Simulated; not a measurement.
Records of electronic-structure calculations.

### In2O (built on the sites of a database entry of Al2O): from the cell to its phonons

The structure is cubic, space group Fm-3m (No. 225). The conventional cell has a = 6.338 Å, b = 6.338 Å, c = 6.338 Å, α = 90.00°, β = 90.00°, γ = 90.00°. In has 4 O at 2.74 Å nearest. Nearest to O lie 8 In at 2.74 Å. Farther neighbours and most contacts between anions are not listed.

```xyz
3
Lattice="0.0000 3.1692 3.1692 3.1692 0.0000 3.1692 3.1692 3.1692 0.0000" Properties=species:S:1:pos:R:3 pbc="T T T"
In    1.5846    1.5846    1.5846
In    4.7537    4.7537    4.7537
O     0.0000    0.0000    0.0000
```

```
method                                                  : DFT PBE+D4, scalar-relativistic, plane waves, PAW
program                                                 : unnamed code
settings of one run                                     : cutoff 420 eV, 12×12×12 k-mesh, 4×4×4 q-mesh, Methfessel-Paxton occupations, smearing width 0.2 eV
cost                                                    : 5 runs, 3.4 min in all on 8 threads of Intel Xeon Platinum 8488C (Sapphire Rapids), shared host (the runs of this entry)
notes                                                   : The structure was built from a prototype and need not be the compound’s stable phase. The program’s warnings: eigensolver not converged, phonon interpolation lacks quadrupole term and vibrations at or below zero. With no gap, or one that is small against the smearing, the frequencies hang on the k mesh and the smearing, most of all near Kohn anomalies. A phonon run warned that its eigensolver left some bands unconverged in a pass. In the phonons the program treats the change of the C6 weights of the dispersion term with coordination only in part. The starting cell was built on a prototype and not taken from a measurement, so the phase need not exist. These are harmonic frequencies at zero temperature: anharmonic shifts, linewidths and thermal expansion are left out.
space group after relaxation (within 0.01 Å)            : Fm-3m
volume per atom                                         : 21.2 Å³
electronic character                                    : no gap on this mesh
highest optical mode at the zone centre (no LO-TO term) : 103 cm⁻¹
lowest optical zone-centre mode                         : -119 cm⁻¹
lowest mode on the q mesh (acoustic modes at Γ apart)   : -286 cm⁻¹
highest frequency on the path or at a solved wavevector : 125 cm⁻¹
imaginary modes on the 4×4×4 q mesh                     : yes
```

Modes are clearly imaginary (beyond 10i cm⁻¹) at 8 of the 8 irreducible wavevectors, most at q = (0, -0.5, -0.5) (285.5i cm⁻¹), so this structure is not a minimum of the energy. The optical modes at Γ span -119 to 103 cm⁻¹ (negative means imaginary).

[Logs are printed without paths, hosts, clocks, repeated set-up lines and the standing remarks that a program may print on its own settings, such as how far it seeks lower states.]

[Hosts, paths, dates, database ids (printed as entryN), source tags and the programs' standing remarks are cut or masked in the printed files.]
